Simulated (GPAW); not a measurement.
# Polarising 1T-PtS2 monolayer with a field along the normal

The dipole of the cell at several fields, atoms fixed. What does the strongest field give, and what length does the slope stand for?

**Method.** GPAW 26.7.0, plane waves (400 eV), PAW setups, PBE, 9×9 mesh, a dipole layer in the vacuum; geometry relaxed without an applied field with GPAW. The cell's area is 11.06 Å², and e/ε0 = 180.95 V Å.

Results, with one row withheld:

```tsv
field (V/Å)	dipole (e Å)
−0.2	−0.0542
−0.1	−0.0271
−0.05	−0.0135
0.05	0.0135
0.1	0.0271
0.2	0.0542
0.3	?
```

Q: What is the dipole at 0.3 V/Å?

Worked answer. A line through the 6 points has the slope α = 0.271 e Å per V/Å and the intercept p₀ = 0.0000 e Å (r.m.s. residual 2.8e−05). At 0.3 V/Å it gives p = 0.0000 + 0.271 × 0.3 = 0.0813 e Å; the run gives 0.0813 e Å, so the response stays linear to 0.0 % of the induced part. Dividing by ε0 and the area: α/(ε0 A) = 0.271 × 180.95 / 11.06 = 4.43 Å, against 2.47 Å between the outer nuclei. For a gapped layer this length is t(1 − 1/ε), so it fixes ε only once a thickness t is chosen.

Caveats: This is the electronic response alone; ions that move would add to it in polar layers. No run was spin-polarised, so magnetic states weren't tested. Spin-orbit coupling is left out, which matters for the heavier atoms here.

Measured cost of this study's runs, whether or not they are used above (GPAW, PBE, PtS2, 3 atoms, k-mesh 9×9), all on 1 thread of Arm Neoverse V1, shared host:

| run | cutoff | runs | wall time |
| --- | --- | --- | --- |
| relaxation | 600 eV | 1 | 6.6 min |
| whole script | 400 eV | 8 | 31 s to 2 min each |

[Logs are printed without paths, hosts, clocks, repeated set-up lines and the standing remarks that a program may print on its own settings, such as how far it seeks lower states.]
